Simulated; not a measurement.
**linear Mg chain under tension and compression**

Aim: how do moment and conductance of the linear Mg chain follow its length?

Method: DFT PBE, plane waves, PAW; relaxation of a chain's period, in the first sound run; inputs show where later runs differ.

## (1) The starting structure

The cell holds 1 atom: 1 Mg. Cell: a = 7.500 Å, b = 7.500 Å, c = 2.623 Å, α = 90.0°, β = 90.0°, γ = 90.0°. Vacuum lies along a and b. The structure's axis is c.

## (2) Relaxing the period

Band widths follow the bond lengths, so the chain is relaxed first. The atoms and the third cell vector are free; the box across stays fixed as vacuum. Moments are seeded so that a magnetic state can form if it lies lower. A Fermi-Dirac smearing is set since the result may be a metal. The pressure printed is a third of the stress's trace over the whole box, vacuum included; only the stress along the axis is relaxed.

input.yaml reads:

```yaml
crystal:
  lattice:
    - [7.5, 0.0, 0.0]
    - [0.0, 7.5, 0.0]
    - [0.0, 0.0, 2.6226]
  atoms:
    - { symbol: Mg, position: [0.5, 0.5, 0.0], spin: 0.5 }
magnetization:
  spin_polarized: true
kpoints:
  mp_grid: { grid: [1, 1, 31] }
scf:
  occupations: { method: fermi_dirac, width: 0.05 }
hamiltonian:
  xc: pbe
relax:
  cell: { fix: [a, b, alpha, beta, gamma] }
  max_steps: 60
```

Started as:

```bash
$ dft run input.yaml --threads 4 --pin off --max-ram 8192MiB --backend cpu --events-out ev --progress --plain --runs-dir out
```

Numbers of over 12 decimals in the logs are rounded to 6 here.

What it wrote:

```text
Engine: dft, aarch64-unknown-linux-gnu
Pseudopotentials: kind: paw
Pseudopotential: Mg, paw, valence charge 10, recommended cutoff 420 eV (normal), Mg.paw
Functional definition: PBE
  parameter kappa = 0.804
  parameter beta = 0.066725
  exchange = pbe_x(kappa = kappa, mu = beta*pi^2/3)
  correlation = pbe_c(beta = beta)
Crystal: 1 atoms, lattice volume = 147.521 Å³
Basis set: ecut = 420 eV, 2913 PW (Γ), exchange–correlation on 108×108×36 points (8 copies of the dense FFT grid, shifted against one another)
Bands: 10, of which v1, the nominal top of the filled ones, is band 5 counted from 1 (4 counted from 0)
Symmetry: 16 space group operations
Space group: P4/mmm (ITA 123), of the structure as read, at distance tolerance 5.3e-5 Å
Magnetic group: BNS 123.339 (UNI 999), of the structure as read, at distance tolerance 5.3e-5 Å
k-points: 16 of 31
Non-local potential: Mg, projectors of the file, l = 0: 3, l = 1: 2, l = 2: 1
PAW form: soft (Blöchl's): semilocal exchange-correlation on the pseudo side does not see the compensation charge
PAW one-centre angular grid: Mg, 110 points (default); XC on 64 Gauss nodes
Initial density: superposition of atomic densities (neutral atoms: chi_scale 0, normalization atom)
Starting moments: Σ|m| = 0.5 μB on 1 of 1 site
Initial wavefunctions: pseudopotential atomic-orbital guess
Functional: x = pbe(κ = 0.804, μ = 0.219515), c = pbe(β = 0.066725)
iter 1 solved again at ethr=3.06e-3 eV; its pass at ethr=3.10e-3 eV (dr2=3.06e-1 eV) is discarded
SCF iter   1: F=—  HF=-1922.291165 eV  |F-HF|=—  |Δ(HF+E_count)|=         —  Δρ=2.02e-2 (↑2.02e-2 ↓1.99e-2)  dr2=3.18e-1  dr2_m=5.05e-1  M=0.099 μB ∫|m|=0.100 μB  β_m=0.30  ethr=3.06e-3  ⟨swp⟩=1.0  Hψ=2850  notcnv=0
preconditioner: auto → none  [insulator: Δε(μ)=0.123 eV  Ē_g=5.987 eV  σ=0.050 eV  W_gap=0.53  n_scr=12 (ndim 8)  ℏωp=4.3 eV  f_vac=0.593  D(μ)=1.40/eV (n_scr^D=8)  ε∞_Penn≈1.5]
SCF iter   2: F=—  HF=-1922.296303 eV  |F-HF|=—  |Δ(HF+E_count)|=   5.14e-3  Δρ=1.43e-2 (↑1.43e-2 ↓1.38e-2)  dr2=9.57e-2  dr2_m=2.53e-1  M=0.105 μB ∫|m|=0.105 μB  β_m=0.30  ethr=3.06e-3  ⟨swp⟩=1.7  Hψ=385  notcnv=0
SCF iter   3: F=—  HF=-1922.308030 eV  |F-HF|=—  |Δ(HF+E_count)|=   1.17e-2  Δρ=9.91e-3 (↑9.91e-3 ↓9.46e-3)  dr2=3.07e-3  dr2_m=1.26e-1  M=0.118 μB ∫|m|=0.118 μB  β_m=0.30  ethr=9.57e-4  ⟨swp⟩=2.1  Hψ=513  notcnv=0
SCF iter   4: F=—  HF=-1922.320111 eV  |F-HF|=—  |Δ(HF+E_count)|=   1.21e-2  Δρ=6.95e-3 (↑6.76e-3 ↓6.95e-3)  dr2=3.43e-4  dr2_m=6.35e-2  M=0.114 μB ∫|m|=0.114 μB  β_m=0.30  ethr=3.07e-5  ⟨swp⟩=2.5  Hψ=512  notcnv=0
SCF iter   5: F=—  HF=-1922.325970 eV  |F-HF|=—  |Δ(HF+E_count)|=   5.86e-3  Δρ=4.90e-3 (↑4.79e-3 ↓4.90e-3)  dr2=1.61e-5  dr2_m=3.18e-2  M=0.117 μB ∫|m|=0.117 μB  β_m=0.30  ethr=3.43e-6  ⟨swp⟩=2.0  Hψ=440  notcnv=0
SCF iter   6: F=—  HF=-1922.328968 eV  |F-HF|=—  |Δ(HF+E_count)|=   3.00e-3  Δρ=3.44e-3 (↑3.44e-3 ↓3.43e-3)  dr2=5.86e-7  dr2_m=1.59e-2  M=0.119 μB ∫|m|=0.119 μB  β_m=0.30  ethr=1.61e-7  ⟨swp⟩=2.0  Hψ=489  notcnv=0
Mixer restart at iter 6: flushing history
spin-set hold released at iteration 6 (site moments contracting): the magnetisation degrees of freedom join the quasi-Newton model from the next iteration; the mixer history was flushed
SCF iter   7: F=—  HF=-1922.330501 eV  |F-HF|=—  |Δ(HF+E_count)|=   1.53e-3  Δρ=2.43e-3 (↑2.43e-3 ↓2.43e-3)  dr2=4.38e-7  dr2_m=7.99e-3  M=0.122 μB ∫|m|=0.122 μB  β_m=0.65  ethr=5.86e-9  ⟨swp⟩=3.0  Hψ=538  notcnv=0
SCF iter   8: F=—  HF=-1922.332197 eV  |F-HF|=—  |Δ(HF+E_count)|=   1.70e-3  Δρ=5.87e-5 (↑5.87e-5 ↓5.07e-5)  dr2=8.68e-7  dr2_m=4.00e-6  M=0.132 μB ∫|m|=0.132 μB  β_m=0.82  ethr=4.38e-9  ⟨swp⟩=4.9  Hψ=720  notcnv=0
SCF iter   9: F=—  HF=-1922.332222 eV  |F-HF|=—  |Δ(HF+E_count)|=   2.48e-5  Δρ=3.75e-5 (↑3.75e-5 ↓3.28e-5)  dr2=4.17e-7  dr2_m=1.64e-6  M=0.136 μB ∫|m|=0.136 μB  β_m=0.91  ethr=4.38e-9  ⟨swp⟩=3.4  Hψ=530  notcnv=0
SCF iter  10: F=—  HF=-1922.332250 eV  |F-HF|=—  |Δ(HF+E_count)|=   2.78e-5  Δρ=1.63e-5 (↑1.63e-5 ↓1.58e-5)  dr2=2.70e-7  dr2_m=3.25e-7  M=0.141 μB ∫|m|=0.141 μB  β_m=0.96  ethr=4.17e-9  ⟨swp⟩=3.8  Hψ=547  notcnv=0
SCF iter  11: F=—  HF=-1922.332256 eV  |F-HF|=—  |Δ(HF+E_count)|=   6.05e-6  Δρ=5.49e-6 (↑5.49e-6 ↓2.49e-6)  dr2=6.00e-8  dr2_m=1.85e-8  M=0.145 μB ∫|m|=0.145 μB  β_m=0.88  ethr=1.00e-9  ⟨swp⟩=3.0  Hψ=1214  notcnv=0
SCF iter  12: F=—  HF=-1922.332256 eV  |F-HF|=—  |Δ(HF+E_count)|=   5.53e-8  Δρ=2.99e-6 (↑1.99e-6 ↓2.99e-6)  dr2=6.89e-9  dr2_m=8.04e-9  M=0.145 μB ∫|m|=0.145 μB  β_m=0.94  ethr=6.00e-10  ⟨swp⟩=4.5  Hψ=840  notcnv=0
SCF iter  13: F=—  HF=-1922.332256 eV  |F-HF|=—  |Δ(HF+E_count)|=   5.40e-8  Δρ=1.14e-6 (↑8.52e-7 ↓1.14e-6)  dr2=8.67e-10  dr2_m=1.28e-9  M=0.145 μB ∫|m|=0.145 μB  β_m=0.87  ethr=6.89e-11  ⟨swp⟩=3.8  Hψ=742  notcnv=0
SCF iter  14: F=—  HF=-1922.332256 eV  |F-HF|=—  |Δ(HF+E_count)|=   1.30e-8  Δρ=2.31e-7 (↑2.29e-7 ↓2.31e-7)  dr2=3.48e-13  dr2_m=7.16e-11  M=0.145 μB ∫|m|=0.145 μB  β_m=0.93  ethr=8.67e-12  ⟨swp⟩=3.4  Hψ=670  notcnv=0
SCF iter  15: F=-1922.332256 eV  HF=-1922.332256 eV  |F-HF|=4.77e-12  |Δ(HF+E_count)|=   1.18e-9  Δρ=3.22e-8 (↑2.64e-8 ↓3.22e-8)  dr2=5.03e-13  dr2_m=1.11e-12  M=0.145 μB ∫|m|=0.145 μB  ethr=1.00e-12  ⟨swp⟩=2.8  Hψ=642  notcnv=0
SCF 1 converged in 15 iterations: F = -1922.332256 eV  dr2 = 5.03e-13
  greatest PAW one-centre occupation: 1.000 electrons in one spin orbital (limit 2), on the Mg atom at site 0 (counted from 0), in its partial waves of l = 0
relax step   1: F+E_penalty+E_count = -1922.33225633 eV  Δ(F+E_penalty+E_count) = +0.000e0 eV  max|allowed force component| = 0.000e0 eV/Å  Δτ_max = 0.0000 Å  P = +1.254 GPa  Ω = 147.521 Å³  fix = [a, b, alpha, beta, gamma]  reactions: a -0.127, b -0.127 GPa  (15 SCF iters, dr2 threshold 1.00e-7 eV, accepted)
Crystal: 1 atoms, lattice volume = 154.713 Å³
Basis set: ecut = 420 eV, 3089 PW (Γ), exchange–correlation on 108×108×36 points (8 copies of the dense FFT grid, shifted against one another)
Initial density: handed on by an earlier stage of this run
Starting moments: Σ|m| = 0.5 μB on 1 of 1 site; this step starts from the density that it was given
Initial wavefunctions: those handed on with the density
iter 1 solved again at ethr=1.24e-6 eV; its pass at ethr=3.10e-3 eV (dr2=1.24e-4 eV) is discarded
SCF iter   1: F=—  HF=-1922.475389 eV  |F-HF|=—  |Δ(HF+E_count)|=         —  Δρ=8.98e-4 (↑8.98e-4 ↓7.70e-4)  dr2=1.17e-4  dr2_m=9.63e-4  M=0.105 μB ∫|m|=0.106 μB  β_m=0.30  ethr=1.24e-6  ⟨swp⟩=2.0  Hψ=2736  notcnv=0
[...]
relax step   4: F+E_penalty+E_count = -1922.60947206 eV  Δ(F+E_penalty+E_count) = -4.145e-2 eV  max|allowed force component| = 0.000e0 eV/Å  Δτ_max = 0.0000 Å  P = -0.019 GPa  Ω = 169.281 Å³  energy of the carried Pulay correction = -4.738e-5 eV  fix = [a, b, alpha, beta, gamma]  reactions: a -0.245, b -0.245 GPa  (8 SCF iters, dr2 threshold 1.00e-7 eV, accepted)
[...]
relax step   5: F+E_penalty+E_count = -1922.61496544 eV  Δ(F+E_penalty+E_count) = -5.493e-3 eV  max|allowed force component| = 0.000e0 eV/Å  Δτ_max = 0.0000 Å  P = -0.142 GPa  Ω = 172.858 Å³  energy of the carried Pulay correction = -5.425e-5 eV  fix = [a, b, alpha, beta, gamma]  reactions: a -0.249, b -0.249 GPa  (8 SCF iters, dr2 threshold 1.00e-7 eV, accepted)
[...]
relax step   6: F+E_penalty+E_count = -1922.61514824 eV  Δ(F+E_penalty+E_count) = -1.828e-4 eV  max|allowed force component| = 0.000e0 eV/Å  Δτ_max = 0.0000 Å  P = -0.164 GPa  Ω = 173.618 Å³  energy of the carried Pulay correction = -5.568e-5 eV  fix = [a, b, alpha, beta, gamma]  reactions: a -0.249, b -0.249 GPa  (6 SCF iters, dr2 threshold 1.31e-8 eV, accepted)
[...]
relax step   7: F+E_penalty+E_count = -1922.61692573 eV  Δ(F+E_penalty+E_count) = -1.777e-3 eV  max|allowed force component| = 0.000e0 eV/Å  Δτ_max = 0.0000 Å  P = -0.145 GPa  Ω = 173.618 Å³  fix = [a, b, alpha, beta, gamma]  reactions: a -0.244, b -0.244 GPa  stress off target by 5.34e-2 GPa on what of the cell is left free  SCF on the basis re-selected at this cell (its energy is not comparable with the rows above)  (10 SCF iters)
[...]
relax step   8: F+E_penalty+E_count = -1922.61703614 eV  Δ(F+E_penalty+E_count) = -1.104e-4 eV  max|allowed force component| = 0.000e0 eV/Å  Δτ_max = 0.0000 Å  P = -0.160 GPa  Ω = 174.194 Å³  energy of the carried Pulay correction = -1.149e-6 eV  fix = [a, b, alpha, beta, gamma]  reactions: a -0.245, b -0.245 GPa  (6 SCF iters, dr2 threshold 7.12e-9 eV, accepted)
iter 1 solved again at ethr=6.17e-7 eV; its pass at ethr=3.10e-3 eV (dr2=6.17e-5 eV) is discarded
SCF iter   1: F=—  HF=-1922.616943 eV  |F-HF|=—  |Δ(HF+E_count)|=         —  Δρ=4.38e-6 (↑4.37e-6 ↓4.38e-6)  dr2=3.60e-8  dr2_m=3.23e-12  M=-0.000 μB ∫|m|=0.000 μB  β_m=0.30  ethr=6.17e-7  ⟨swp⟩=2.9  Hψ=3116  notcnv=0
eigensolver tolerance schedule: the retry pair's looser diagonalisation over-reported the residual by 1715.00 of it (diagonalisation noise at 0.52 of the residual, at the tolerance the schedule requests for it); recorded, not acted on — ethr = c·dr2/N_el stays at c = 1.0e-1
preconditioner: auto → none  [insulator: Δε(μ)=0.572 eV  Ē_g=5.112 eV  σ=0.050 eV  W_gap=0.99  n_scr=12 (ndim 8)  ℏωp=4.0 eV  f_vac=0.614  D(μ)=0.03/eV (n_scr^D=0)  ε∞_Penn≈1.6]
SCF iter   2: F=—  HF=-1922.616981 eV  |F-HF|=—  |Δ(HF+E_count)|=   3.80e-5  Δρ=3.03e-6 (↑3.03e-6 ↓3.03e-6)  dr2=3.68e-9  dr2_m=2.31e-12  M=-0.000 μB ∫|m|=0.000 μB  β_m=0.35  ethr=3.60e-10  ⟨swp⟩=3.6  Hψ=528  notcnv=0
SCF iter   3: F=—  HF=-1922.617009 eV  |F-HF|=—  |Δ(HF+E_count)|=   2.81e-5  Δρ=1.69e-6 (↑1.69e-6 ↓1.69e-6)  dr2=3.12e-9  dr2_m=1.35e-12  M=-0.000 μB ∫|m|=0.000 μB  β_m=0.68  ethr=3.68e-11  ⟨swp⟩=3.6  Hψ=438  notcnv=0
SCF iter   4: F=—  HF=-1922.617032 eV  |F-HF|=—  |Δ(HF+E_count)|=   2.29e-5  Δρ=6.11e-7 (↑6.11e-7 ↓6.03e-7)  dr2=3.33e-9  dr2_m=5.56e-13  M=-0.000 μB ∫|m|=0.000 μB  β_m=0.84  ethr=3.12e-11  ⟨swp⟩=3.6  Hψ=440  notcnv=0
SCF iter   5: F=—  HF=-1922.617037 eV  |F-HF|=—  |Δ(HF+E_count)|=   4.51e-6  Δρ=1.61e-7 (↑1.61e-7 ↓1.53e-7)  dr2=7.10e-10  dr2_m=1.57e-13  M=-0.000 μB ∫|m|=0.000 μB  β_m=0.84  ethr=3.12e-11  ⟨swp⟩=3.0  Hψ=402  notcnv=0
SCF iter   6: F=—  HF=-1922.617037 eV  |F-HF|=—  |Δ(HF+E_count)|=   3.70e-7  Δρ=6.61e-8 (↑6.61e-8 ↓6.23e-8)  dr2=9.27e-11  dr2_m=4.11e-14  M=-0.000 μB ∫|m|=0.000 μB  β_m=0.83  ethr=7.10e-12  ⟨swp⟩=3.0  Hψ=404  notcnv=0
SCF iter   7: F=-1922.617037 eV  HF=-1922.617037 eV  |F-HF|=1.55e-10  |Δ(HF+E_count)|=   4.04e-9  Δρ=2.13e-8 (↑2.13e-8 ↓1.97e-8)  dr2=4.70e-12  dr2_m=1.11e-14  M=-0.000 μB ∫|m|=0.000 μB  ethr=1.00e-12  ⟨swp⟩=4.0  Hψ=1201  notcnv=0
the starting moments were not kept: the SCF closed with an absolute magnetisation of 3.3e-7 μB, where they sum to 0.5 μB in size (1 site). That is at most 0.1 of that sum. Measured as dr2_m measures the in/out step, that magnetisation stands 1.0e-14 eV from none, at or under the dr2_threshold of 1.0e-11 eV: it is no larger than a step whose dr2_m would equal this threshold.
SCF 9 converged in 7 iterations: F = -1922.617037 eV  dr2 = 4.70e-12
relax step   9: F+E_penalty+E_count = -1922.61703700 eV  Δ(F+E_penalty+E_count) = -8.592e-7 eV  max|allowed force component| = 0.000e0 eV/Å  Δτ_max = 0.0000 Å  P = -0.160 GPa  Ω = 174.194 Å³  fix = [a, b, alpha, beta, gamma]  reactions: a -0.245, b -0.245 GPa  stress off target by 9.02e-3 GPa on what of the cell is left free  SCF on the basis re-selected at this cell (its energy is not comparable with the rows above)  (7 SCF iters)
basis re-selected at this cell: Δ(F+E_penalty+E_count) = -8.592e-7 eV, ΔP = -0.000 GPa vs the last step (what re-selecting the basis moved, of the pressure what is left beyond the Pulay correction that the steps carried, after the strain that the cell walked since its last selection, with what the two solves' SCF thresholds leave and, on support functions, any second-order correction that the steps lacked; it is no measure of the basis error at this ecutwfc). This SCF's stress stands 9.02e-3 GPa from its target on what of the cell is left free (relax.cell.stress_tol is 5.00e-2 GPa) and its largest allowed force component is 0.00e0 eV/Å (relax.f_tol is 1.00e-2 eV/Å): [rest of the remark cut]
SCF converged after 7 iterations
Magnetization: -0.0000 μB (5.0000 up, 5.0000 down)
Absolute magnetization: 0.0000 μB (∫|ρ↑−ρ↓|, with the PAW one-centre terms)
Spin contamination: 0.0000 ħ² per cell (⟨S²⟩ above its minimum at these occupations)
Per-site moments (μB) at R_I (Å): [(8.246511441164619e-9, 1.277426)]
Free energy (F): -1922.617037 eV
Harris-Foulkes:  -1922.617037 eV  (|F-HF|=1.55e-10)
Internal energy: -1922.616504 eV  (E = F + TS)
E sigma→0 (E₀):  -1922.616770 eV
Entropy (-TS):   -0.000533 eV (-0.533 meV/atom)
Fermi energy:    -1.097045 eV
--- Per-component energies (eV) ---
  E_band       = -434.437063
  E_kinetic    = 72.902792
  E_local      = -2500.907164  (includes V_loc(G=0)·N_el)
  E_nonlocal   = 96.771176
  E_hartree    = 980.405956
  E_xc         = -26.440075
  E_vxc        = -33.985806  (∫ρ·V_xc dr)
  E_paw        = -293.360710  (= ΣΔE_a)
  E_vpaw       = -30.029906  (= ΣTr[D̂ρ^β])
  E_aug_tail   = -0.000003  (compensation charges beyond the density's cutoff)
  E_ewald      = -251.988475
  E_smearing   = -0.000533  (= −TS)
  E_closure    = -0.000000  (closes the sum)
  Σ components = -1922.617037   (vs F -1922.617037, Δ=0.00e0)
--- Forces (eV/Å), atoms counted from 1 ---
  atom   1  Mg     0.00000000     0.00000000     0.00000000
  max |Σ_I F_I| component: 1.01e-28 eV/Å
--- Stress (GPa, compression-positive) ---
       -0.244600       0.000000       0.000000
        0.000000      -0.244600       0.000000
        0.000000       0.000000       0.009021
  P = ⅓ Tr σ = -0.1601 GPa (-1.601 kbar)
--- Relaxed structure (7 steps of the walk, 7 accepted, 2 SCFs on fresh bases) ---
  F+E_penalty+E_count = -1922.61703700 eV   max|allowed force component| = 0.000e0 eV/Å   (the final SCF, on the basis selected at the relaxed cell)
  cell:  # Å, volume = 174.1944 Å³
    - [7.5, 0.0, 0.0]
    - [0.0, 7.5, 0.0]
    - [0.0, 0.0, 3.096789]
  atoms:
    - { symbol: Mg, position: [0.5, 0.5, 0.0] }
```

It took 11 s on 4 threads of Arm Neoverse V1, shared host; peak memory 0.39 GiB.

Relaxation path:

| step | energy less that of the first step (eV) | largest force component (eV/Å) | pressure (GPa) | volume (Å³) |
| --- | --- | --- | --- | --- |
| 1 | 0.0000 | 0.0000 | 1.25 | 147.52 |
| 2 | -0.1461 | 0.0000 | 0.74 | 154.71 |
| 3 | -0.2358 | 0.0000 | 0.32 | 161.90 |
| 4 | -0.2772 | 0.0000 | -0.02 | 169.28 |
| 5 | -0.2827 | 0.0000 | -0.14 | 172.86 |
| 6 | -0.2829 | 0.0000 | -0.16 | 173.62 |
| 7* | -0.2847 | 0.0000 | -0.15 | 173.62 |
| 8 | -0.2848 | 0.0000 | -0.16 | 174.19 |
| 9* | -0.2848 | 0.0000 | -0.16 | 174.19 |

Relaxation steps marked * repeat the geometry before them on a plane-wave basis chosen anew for their cell, so energy and pressure can jump there.

| cell as run | before | after | change |
| --- | --- | --- | --- |
| c (Å) | 2.623 | 3.097 | +18.1 % |

Final coordinates:

```xyz
1
Lattice="7.5000 0.0000 0.0000 0.0000 7.5000 0.0000 0.0000 0.0000 3.0968" Properties=species:S:1:pos:R:3
Mg    3.7500    3.7500    0.0000
```

Numbers from this step:

| Property | Result |
| --- | --- |
| energy at zero smearing | -1922.6168 eV |
| cell length along the wire | 3.097 Å |

The cell's length comes to 3.097 Å with no moment. That is +18 % against the start, more than a small adjustment.

The cell grew by 18.1 % in its periodic edges.

(Part 1 of 3 ends here.)

[Logs are printed without paths, hosts, clocks, repeated set-up lines and the standing remarks that a program may print on its own settings, such as how far it seeks lower states.]

[Hosts, paths, dates, database ids (printed as entryN), source tags and the programs' standing remarks are cut or masked in the printed files.]
